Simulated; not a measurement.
# KZnF3 (001), KF faces on Ag(100): work function and capacitance, part 4 of 4

Aim: how a film of KZnF3 (001), KF faces changes the work function of Ag(100), and how thick it looks to a field.

Plane-wave DFT, PBE-D3(BJ), built-in PAW.

So far, work function, upper face (eV): step 2 (the bare metal) 4.24; step 3 (15 atoms, units 1) 3.05; step 6 (20 atoms, units 2) 3.07.

## Step 9: Film on the metal, relaxed, 25 atoms, units 3

System of this step: 3 units of KZnF3 (001), KF faces on Ag(100). The cell holds 25 atoms: 8 Ag, 4 K, 10 F and 3 Zn. Cell: a = 4.050 Å, b = 4.050 Å, c = 39.987 Å, α = 90.0°, β = 90.0°, γ = 90.0°. Regions: metal, 8 atoms (8 Ag); film, 17 atoms (4 K, 10 F and 3 Zn). Vacuum lies along c.

The next thickness, treated alike, to see whether the work function has settled and what the added layers screen.

Contents of input.yaml:

```yaml
crystal:
  lattice:
    - [4.05, 0.0, 0.0]
    - [0.0, 4.05, 0.0]
    - [0.0, 0.0, 39.9874263866]
  atoms:
    - { symbol: Ag, position: [0.0, 0.5, 0.2250707488] }
    - { symbol: Ag, position: [0.5, 0.0, 0.2250707488] }
    - { symbol: Ag, position: [0.0, 0.0, 0.2766155046] }
    - { symbol: Ag, position: [0.5, 0.5, 0.2766155046] }
    - { symbol: Ag, position: [0.0, 0.5, 0.3281602604] }
    - { symbol: Ag, position: [0.5, 0.0, 0.3281602604] }
    - { symbol: Ag, position: [0.0, 0.0, 0.3797050163] }
    - { symbol: Ag, position: [0.5, 0.5, 0.3797050163] }
    - { symbol: K, position: [0.0, 0.0, 0.4710837403] }
    - { symbol: F, position: [0.5, 0.5, 0.4710837403] }
    - { symbol: Zn, position: [0.5, 0.5, 0.5217246588] }
    - { symbol: F, position: [0.0, 0.5, 0.5217246588] }
    - { symbol: F, position: [0.5, 0.0, 0.5217246588] }
    - { symbol: K, position: [0.0, 0.0, 0.5723655773] }
    - { symbol: F, position: [0.5, 0.5, 0.5723655773] }
    - { symbol: Zn, position: [0.5, 0.5, 0.6230064957] }
    - { symbol: F, position: [0.0, 0.5, 0.6230064957] }
    - { symbol: F, position: [0.5, 0.0, 0.6230064957] }
    - { symbol: K, position: [0.0, 0.0, 0.6736474142] }
    - { symbol: F, position: [0.5, 0.5, 0.6736474142] }
    - { symbol: Zn, position: [0.5, 0.5, 0.7242883327] }
    - { symbol: F, position: [0.0, 0.5, 0.7242883327] }
    - { symbol: F, position: [0.5, 0.0, 0.7242883327] }
    - { symbol: K, position: [0.0, 0.0, 0.7749292512] }
    - { symbol: F, position: [0.5, 0.5, 0.7749292512] }
kpoints:
  mp_grid: { grid: [8, 8, 1] }
hamiltonian:
  xc: pbe
  dispersion: d3bj
scf:
  occupations: { method: fermi_dirac, width: 0.1 }
  convergence: { dr2_threshold: 1.0e-09 }
efield:
  axis: 3
  dipole_correction: true
  ramp_position: 0.97
  ramp_width: 0.06
relax:
  f_tol: 0.01
  max_steps: 90
  constraints: [{ sites: [0, 1, 2, 3] }]
output:
  write_potential: true
  write_density: true
  volumetric_format: npy
```

On the command line:

```sh
dft run input.yaml --threads 4 --pin off --max-ram 12288MiB --backend cpu --events-out ev --progress --plain --runs-dir out
```

Numbers of over 12 decimals in the logs are rounded to 6 here.

What it wrote:

```text
[...]
Crystal: 25 atoms, lattice volume = 655.894 Å³
Basis set: ecut = 420 eV, 12861 PW (Γ), exchange–correlation on 60×60×540 points (8 copies of the dense FFT grid, shifted against one another)
Bands: 177, of which v1, the nominal top of the filled ones, is band 147 counted from 1 (146 counted from 0)
Symmetry: 8 space group operations
[...]
- { symbol: F, position: [0.500000, 0.0, 0.607019] }
    - { symbol: K, position: [0, 0.0, 0.658065] }
    - { symbol: F, position: [0.500000, 0.500000, 0.658753] }
    - { symbol: Zn, position: [0.500000, 0.500000, 0.710996] }
    - { symbol: F, position: [0, 0.500000, 0.709847] }
    - { symbol: F, position: [0.500000, 0.0, 0.709847] }
    - { symbol: K, position: [0, 0.0, 0.758121] }
    - { symbol: F, position: [0.500000, 0.500000, 0.762045] }
[key lines of the parts left out:]
SCF converged after 8 iterations
Free energy (F): -84936.239316 eV
Fermi energy:    4.319116 eV
Dipole field:    D = 0.028694 V/Å  (p = 0.104006 e·Å, saw-weighted, corrected)
Work function:   Φ+ = 3.0698 eV   Φ− = 4.2174 eV
```

Wall time 12 min (4 threads of Arm Neoverse V1, shared host); peak memory 3 GiB; 50 min of CPU time.

Step by step:

| step | energy less that of the first step (eV) | largest force component (eV/Å) |
| --- | --- | --- |
| 1 | 0.0000 | 0.4710 |
| 2 | -0.0469 | 0.4063 |
| 3 | -0.1085 | 0.2165 |
| 4 | -0.1455 | 0.0572 |
| 5 | -0.1656 | 0.0947 |
| 6 | -0.1775 | 0.1265 |
| 7 | -0.1847 | 0.0595 |
| 8 | -0.1865 | 0.0192 |
| 9 | -0.1865 | 0.0161 |
| 10 | -0.1866 | 0.0004 |

The run keeps the 8 symmetry operations that it works with, so distortions that break them were not tested.

The atoms that moved most (Å):

| atom | dx | dy | dz | length |
| --- | --- | --- | --- | --- |
| F10 | 0.000 | 0.000 | -0.762 | 0.762 |
| Zn11 | 0.000 | 0.000 | -0.744 | 0.744 |
| F13 | 0.000 | 0.000 | -0.691 | 0.691 |
| F12 | 0.000 | 0.000 | -0.691 | 0.691 |
| F15 | 0.000 | 0.000 | -0.682 | 0.682 |
| K24 | 0.000 | 0.000 | -0.672 | 0.672 |
| K14 | 0.000 | 0.000 | -0.656 | 0.656 |
| F17 | 0.000 | 0.000 | -0.639 | 0.639 |

Running mean over 2.061 and then 4.05 Å of the planar mean; the ramp of the sawtooth is left out. Electron's electrostatic potential energy less the Fermi level against z:

z (Å), electron's electrostatic potential energy less the Fermi level (eV) and a bar from the least value:
```
        4       4.21 ##############################
        5       4.15 ##############################
        6       3.47 ############################
        7       1.38 ######################
        8      -1.14 ###############
        9      -3.65 #######
       10      -5.60 ##
       11      -6.13 
       12      -6.19 
       13      -6.18 
       14      -5.85 #
       15      -4.40 #####
       16      -3.11 #########
       17      -2.29 ###########
       18      -2.04 ############
       19      -2.81 ##########
       20      -3.23 #########
       21      -3.15 #########
       22      -3.00 #########
       23      -2.99 #########
       24      -3.03 #########
       25      -3.01 #########
       26      -2.96 #########
       27      -3.02 #########
       28      -3.17 #########
       29      -3.16 #########
       30      -2.23 ###########
       31      -0.56 ################
       32       1.08 #####################
       33       2.41 #########################
       34       3.03 ###########################
       35       3.07 ###########################
       36       3.07 ###########################
```

The relaxation took 10 steps and lowered the energy by 0.19 eV; the largest force on the free atoms ends at 4.1e-4 eV/Å.

By hand: a sheet of dipoles makes a step −p/(ε₀A) in the electron's potential. With e/ε₀ = 180.95 V·Å, p = 0.1040 e·Å and A = 16.40 Å², that is −180.95 × (0.1040) / 16.40 = -1.147 eV, and the two vacuum levels of the run differ by -1.148 eV.

The work function is now 3.07 eV, -1.17 eV from the bare metal.

## Step 10: Atoms held, 25 atoms, units 3, field 0.1 V/Å

Contents of input.yaml:

```yaml
crystal:
  lattice:
    - [4.05, 0.0, 0.0]
    - [0.0, 4.05, 0.0]
    - [0.0, 0.0, 39.9874263866]
  atoms:
    - { symbol: Ag, position: [0.0, 0.5, 0.2250707488] }
    - { symbol: Ag, position: [0.5, 0.0, 0.2250707488] }
    - { symbol: Ag, position: [0.0, 0.0, 0.2766155046] }
    - { symbol: Ag, position: [0.5, 0.5, 0.2766155046] }
    - { symbol: Ag, position: [0.0, 0.5, 0.3283440022] }
    - { symbol: Ag, position: [0.5, 0.0, 0.3283440022] }
    - { symbol: Ag, position: [0.0, 0.0, 0.3772897828] }
    - { symbol: Ag, position: [0.5, 0.5, 0.3818896842] }
    - { symbol: K, position: [0.0, 0.0, 0.4568541998] }
    - { symbol: F, position: [0.5, 0.5, 0.452021381] }
    - { symbol: Zn, position: [0.5, 0.5, 0.5031190815] }
    - { symbol: F, position: [0.0, 0.5, 0.5044357473] }
    - { symbol: F, position: [0.5, 0.0, 0.5044357473] }
    - { symbol: K, position: [0.0, 0.0, 0.5559618954] }
    - { symbol: F, position: [0.5, 0.5, 0.5553145538] }
    - { symbol: Zn, position: [0.5, 0.5, 0.6070279006] }
    - { symbol: F, position: [0.0, 0.5, 0.6070191029] }
    - { symbol: F, position: [0.5, 0.0, 0.6070191029] }
    - { symbol: K, position: [0.0, 0.0, 0.6580648544] }
    - { symbol: F, position: [0.5, 0.5, 0.6587534941] }
    - { symbol: Zn, position: [0.5, 0.5, 0.7109958706] }
    - { symbol: F, position: [0.0, 0.5, 0.7098465098] }
    - { symbol: F, position: [0.5, 0.0, 0.7098465098] }
    - { symbol: K, position: [0.0, 0.0, 0.7581206378] }
    - { symbol: F, position: [0.5, 0.5, 0.7620449014] }
kpoints:
  mp_grid: { grid: [8, 8, 1] }
hamiltonian:
  xc: pbe
  dispersion: d3bj
scf:
  occupations: { method: fermi_dirac, width: 0.1 }
  convergence: { dr2_threshold: 1.0e-10 }
efield:
  axis: 3
  dipole_correction: true
  ramp_position: 0.97
  ramp_width: 0.06
  amplitude: 0.1
output:
  write_potential: true
  write_density: true
  volumetric_format: npy
```

What it wrote:

```text
[...]
Crystal: 25 atoms, lattice volume = 655.894 Å³
Basis set: ecut = 420 eV, 12861 PW (Γ)
Bands: 177, of which v1, the nominal top of the filled ones, is band 147 counted from 1 (146 counted from 0)
Symmetry: 8 space group operations
[...]
k-points: 15 of 64
[...]
k-point 0: bands = [... 143 lower, 1.4206, 1.4898, 1.5645, 3.8198, 5.2892, 6.1882, 6.5110, 6.5110, ... 26 higher]
  k-point 1: bands = [... 143 lower, 1.3518, 1.4145, 1.7645, 4.0543, 5.4814, 5.6124, 6.4640, 6.9020, ... 26 higher]
  k-point 2: bands = [... 143 lower, 1.2362, 1.5259, 2.3647, 3.7159, 4.6701, 5.2944, 6.4331, 7.1748, ... 26 higher]
  k-point 14: bands = [... 143 lower, 3.5054, 3.6304, 3.6304, 3.7152, 4.1302, 4.1302, 4.1833, 4.1964, ... 26 higher]
[key lines of the parts left out:]
SCF converged after 17 iterations
Free energy (F): -84936.258162 eV
Fermi energy:    4.040837 eV
Dipole field:    D = 0.073112 V/Å  (p = 0.265007 e·Å, saw-weighted, corrected)
```

The job ended after 2.4 min (4 threads; peak memory 3.4 GiB; 9.6 min of CPU time).

The dipole is 0.265 e·Å.

## Step 11: Atoms held, 25 atoms, units 3, field -0.1 V/Å

input.yaml: that of step 10 with these lines changed.

```diff
@@ -44,3 +44,3 @@
   ramp_width: 0.06
-  amplitude: 0.1
+  amplitude: -0.1
 output:
```

What it wrote:

```text
[...]
Crystal: 25 atoms, lattice volume = 655.894 Å³
Basis set: ecut = 420 eV, 12861 PW (Γ)
Bands: 177, of which v1, the nominal top of the filled ones, is band 147 counted from 1 (146 counted from 0)
Symmetry: 8 space group operations
[...]
k-points: 15 of 64
[...]
k-point 0: bands = [... 143 lower, 1.9598, 2.0399, 2.1238, 4.3791, 5.7690, 5.8759, 6.3425, 6.9041, ... 26 higher]
  k-point 1: bands = [... 143 lower, 1.9029, 1.9730, 2.3094, 4.6143, 6.0327, 6.0378, 6.1618, 6.5555, ... 26 higher]
  k-point 2: bands = [... 143 lower, 1.6867, 1.7292, 2.9140, 4.2706, 5.2319, 5.8492, 6.6150, 6.9698, ... 26 higher]
  k-point 14: bands = [... 143 lower, 4.0589, 4.1874, 4.1874, 4.2687, 4.6749, 4.6749, 4.7475, 4.7604, ... 26 higher]
[key lines of the parts left out:]
SCF converged after 23 iterations
Free energy (F): -84936.237352 eV
Fermi energy:    4.596279 eV
Dipole field:    D = -0.015677 V/Å  (p = -0.056824 e·Å, saw-weighted, corrected)
```

Elapsed: 2.9 min, on 4 threads; peak memory 3.4 GiB.

The dipole is -0.0568 e·Å.

## Step 12: Work function against thickness

This step: plane-wave DFT, PBE-D3(BJ), built-in PAW; work function against the film's thickness.

The runs are now put side by side.

The work function, upper face by units of the film:

| units of the film | work function, upper face (eV) |
| --- | --- |
| 0.00 | 4.24 |
| 1.00 | 3.05 |
| 2.00 | 3.07 |
| 3.00 | 3.07 |

Table of dipole along the normal by units of the film:

| units of the film | dipole along the normal (e·Å) |
| --- | --- |
| 0.00 | 2.9e-4 |
| 1.00 | 0.106 |
| 2.00 | 0.104 |
| 3.00 | 0.104 |

## Step 13: The same run with other settings: crystal.symmetry = {"detect": false}

This step: plane-wave DFT, PBE-D3(BJ), built-in PAW.

System of this step: 1 unit of KZnF3 (001), KF faces on Ag(100). The cell holds 15 atoms: 8 Ag, 2 K, 4 F and 1 Zn. Its edges and angles: a = 4.050 Å, b = 4.050 Å, c = 31.887 Å, α = 90.0°, β = 90.0°, γ = 90.0°. Regions: metal, 8 atoms (8 Ag); film, 7 atoms (2 K, 4 F and 1 Zn). Vacuum lies along c.

A run with a changed input: it repeats the earlier run at 0.1 V/Å, 1 unit with crystal.symmetry to detect: false.

Contents of input.yaml:

```yaml
crystal:
  lattice:
    - [4.05, 0.0, 0.0]
    - [0.0, 4.05, 0.0]
    - [0.0, 0.0, 31.8874263866]
  atoms:
    - { symbol: Ag, position: [0.0, 0.5, 0.2822429095] }
    - { symbol: Ag, position: [0.5, 0.0, 0.2822429095] }
    - { symbol: Ag, position: [0.0, 0.0, 0.346880993] }
    - { symbol: Ag, position: [0.5, 0.5, 0.346880993] }
    - { symbol: Ag, position: [0.0, 0.5, 0.4117683131] }
    - { symbol: Ag, position: [0.5, 0.0, 0.4117683131] }
    - { symbol: Ag, position: [0.0, 0.0, 0.473113837] }
    - { symbol: Ag, position: [0.5, 0.5, 0.479048704] }
    - { symbol: K, position: [0.0, 0.0, 0.5727479537] }
    - { symbol: F, position: [0.5, 0.5, 0.5678998131] }
    - { symbol: Zn, position: [0.5, 0.5, 0.6326296778] }
    - { symbol: F, position: [0.0, 0.5, 0.6328628875] }
    - { symbol: F, position: [0.5, 0.0, 0.6328628875] }
    - { symbol: K, position: [0.0, 0.0, 0.6936177602] }
    - { symbol: F, position: [0.5, 0.5, 0.6972679468] }
  symmetry: { detect: false }
kpoints:
  mp_grid: { grid: [8, 8, 1] }
hamiltonian:
  xc: pbe
  dispersion: d3bj
scf:
  occupations: { method: fermi_dirac, width: 0.1 }
  convergence: { dr2_threshold: 1.0e-10 }
efield:
  axis: 3
  dipole_correction: true
  ramp_position: 0.97
  ramp_width: 0.06
  amplitude: 0.1
output:
  write_potential: true
  write_density: true
  volumetric_format: npy
```

What it wrote:

```text
[...]
Crystal: 15 atoms, lattice volume = 523.034 Å³
Basis set: ecut = 420 eV, 10283 PW (Γ)
Bands: 126, of which v1, the nominal top of the filled ones, is band 105 counted from 1 (104 counted from 0)
Symmetry: 1 space group operations
k-points: 34 of 64 (time reversal used)
[...]
SCF iter   1: F=—  HF=-70367.949123 eV  |F-HF|=—  |Δ(HF+E_count)|=         —  Δρ=5.82e-2  dr2=2.10e1  ethr=3.10e-3  p=0.146 e·Å  D=5.05e-2 V/Å  ΔV_dip=-1.61 eV  dr2_dipole=9.99e-1  V_vac-E_F(+/−)=5.37/4.05 eV  ⟨swp⟩=6.4  Hψ=17120  notcnv=0  defer=254
[...]
SCF iter  16: F=-70362.121216 eV  HF=-70362.121216 eV  |F-HF|=5.82e-11  |Δ(HF+E_count)|=  3.20e-10  Δρ=8.01e-8  dr2=4.25e-11  ethr=1.00e-12  p=0.223 e·Å  D=7.73e-2 V/Å  ΔV_dip=-2.46 eV  dr2_dipole=2.33e-13  V_vac-E_F(+/−)=4.04/3.57 eV  ⟨swp⟩=16.4  Hψ=18217  notcnv=0
SCF 1 converged in 16 iterations: F = -70362.121216 eV  dr2 = 4.25e-11
[...]
SCF converged after 16 iterations
Free energy (F): -70362.121216 eV
[...]
Internal energy: -70362.021585 eV  (E = F + TS)
E sigma→0 (E₀):  -70362.071400 eV
Entropy (-TS):   -0.099631 eV (-6.642 meV/atom)
Fermi energy:    3.628769 eV
Dipole field:    D = 0.077260 V/Å  (p = 0.223319 e·Å, saw-weighted, corrected)
Work function:   not extracted (applied field tilts the vacuum); planar V_es + V_field profile in the machine report
[...]
--- Band table (eV; the first three rows and the last of 34) ---
  k-point 0: bands = [... 101 lower, 1.0100, 1.0774, 1.1521, 3.4082, 4.8876, 6.0877, 6.1001, 6.1001, ... 17 higher]
  k-point 1: bands = [... 101 lower, 0.9402, 1.0021, 1.3533, 3.6420, 5.0702, 5.2091, 6.2838, 6.4910, ... 17 higher]
  k-point 2: bands = [... 101 lower, 0.7635, 0.9280, 1.9527, 3.3045, 4.2569, 4.8819, 6.0265, 6.7866, ... 17 higher]
  k-point 33: bands = [... 101 lower, 3.0912, 3.2185, 3.2185, 3.3060, 3.7197, 3.7197, 3.7710, 3.7843, ... 17 higher]
```

It took 2.4 min on 4 threads; peak memory 3 GiB; 9.6 min of CPU time.

Numbers from this step:

| Property | Result |
| --- | --- |
| energy at zero smearing | -70362.0714 eV |
| dipole along the normal | 0.2233 e·Å |

| quantity | this run | earlier run | difference |
| --- | --- | --- | --- |
| dipole along the normal (e·Å) | 0.2233 | 0.2233 | 7.7e-10 |

The dipole moves by under 0.5 % or 5e-5 e·Å.

## Step 14: The same run with other settings

Another changed input: it repeats the earlier run at 0.1 V/Å, 1 unit with scf.eigensolver.kind to davidson, basis.precision to f64 and scf.mixing.preconditioner to none.

input.yaml: that of step 13 with these lines changed.

```diff
@@ -21,3 +21,2 @@
     - { symbol: F, position: [0.5, 0.5, 0.6972679468] }
-  symmetry: { detect: false }
 kpoints:
@@ -30,2 +29,4 @@
   convergence: { dr2_threshold: 1.0e-10 }
+  eigensolver: { kind: davidson }
+  mixing: { preconditioner: none }
 efield:
@@ -40 +41,3 @@
   volumetric_format: npy
+basis:
+  precision: f64
```

What it wrote:

```text
[...]
Crystal: 15 atoms, lattice volume = 523.034 Å³
Basis set: ecut = 420 eV, 10283 PW (Γ)
Bands: 126, of which v1, the nominal top of the filled ones, is band 105 counted from 1 (104 counted from 0)
Symmetry: 8 space group operations
[...]
k-points: 15 of 64
[...]
SCF iter  33: F=-70362.121216 eV  HF=-70362.121216 eV  |F-HF|=8.73e-11  |Δ(HF+E_count)|=  4.95e-10  Δρ=5.58e-8  dr2=1.20e-11  ethr=4.61e-12 (applied; sched 1.00e-12)  p=0.223 e·Å  D=7.73e-2 V/Å  ΔV_dip=-2.46 eV  dr2_dipole=3.12e-14  V_vac-E_F(+/−)=4.04/3.57 eV  ⟨swp⟩=2.0  Hψ=3486  notcnv=0
the search or the solves at the SCF's close seem to have found levels that the self-consistency loop had missed (the run counts 2). By its estimate they hold under 1e-12 electrons; where the run keeps them, the occupations were computed again with them
SCF 1 converged in 33 iterations: F = -70362.121216 eV  dr2 = 1.20e-11
[...]
SCF converged after 33 iterations
Stability not checked: this state was not tested for a lower state beside it, because the mixer in use, unlike msr1, does not test its closes by its own steps (another_mixer; see scf.mixing.algorithm and scf.lower_state_search)
Free energy (F): -70362.121216 eV
[...]
Internal energy: -70362.021585 eV  (E = F + TS)
E sigma→0 (E₀):  -70362.071400 eV
Entropy (-TS):   -0.099631 eV (-6.642 meV/atom)
Fermi energy:    3.628771 eV
Dipole field:    D = 0.077261 V/Å  (p = 0.223320 e·Å, saw-weighted, corrected)
Work function:   not extracted (applied field tilts the vacuum); planar V_es + V_field profile in the machine report
[...]
--- Band table (eV; the first three rows and the last of 15) ---
  k-point 0: bands = [... 101 lower, 1.0100, 1.0774, 1.1521, 3.4082, 4.8876, 6.0877, 6.1001, 6.1001, ... 17 higher]
  k-point 1: bands = [... 101 lower, 0.9402, 1.0021, 1.3533, 3.6420, 5.0702, 5.2091, 6.2838, 6.4910, ... 17 higher]
  k-point 2: bands = [... 101 lower, 0.7635, 0.9280, 1.9527, 3.3045, 4.2569, 4.8819, 6.0265, 6.7866, ... 17 higher]
  k-point 14: bands = [... 101 lower, 3.0912, 3.2185, 3.2185, 3.3060, 3.7197, 3.7197, 3.7710, 3.7844, ... 17 higher]
```

Wall time 3 min (4 threads); peak memory 2 GiB.

| quantity | this run | earlier run | difference |
| --- | --- | --- | --- |
| dipole along the normal (e·Å) | 0.2233 | 0.2233 | 1.5e-6 |

The dipole moves by under 0.5 % or 5e-5 e·Å. The run took 33 SCF cycles against 16.

## Step 15: What came out

| Item | Value |
| --- | --- |
| work function of the strained metal | 4.24 eV |
| work function with 1 unit | 3.05 eV |
| work function with 2 units | 3.07 eV |
| work function with 3 units | 3.07 eV |

The thickest film changes the work function by -1.17 eV, to 3.07 eV; no ε of the film was obtained. The change is set by the first layers and then levels off. A fall is what compression of the metal's electron tail, or electrons passing from film to metal, would give. In some field runs the program warns of electrons in the vacuum, so the response of those films is left out. Film thickness counts from the metal's top layer to the film's top atom, and the fit includes the thinnest film, which has no interior. The metal is strained by -0.98 % against its tabulated lattice to fit the film, and one registry was run.

[Logs are printed without paths, hosts, clocks, repeated set-up lines and the standing remarks that a program may print on its own settings, such as how far it seeks lower states.]

[Hosts, paths, dates, database ids (printed as entryN), source tags and the programs' standing remarks are cut or masked in the printed files.]

[Maps of the electrostatic potential energy from the program leave out the sawtooth potential of an applied field or a dipole correction, so their vacuum need not be flat; planar profiles and work functions include it.]
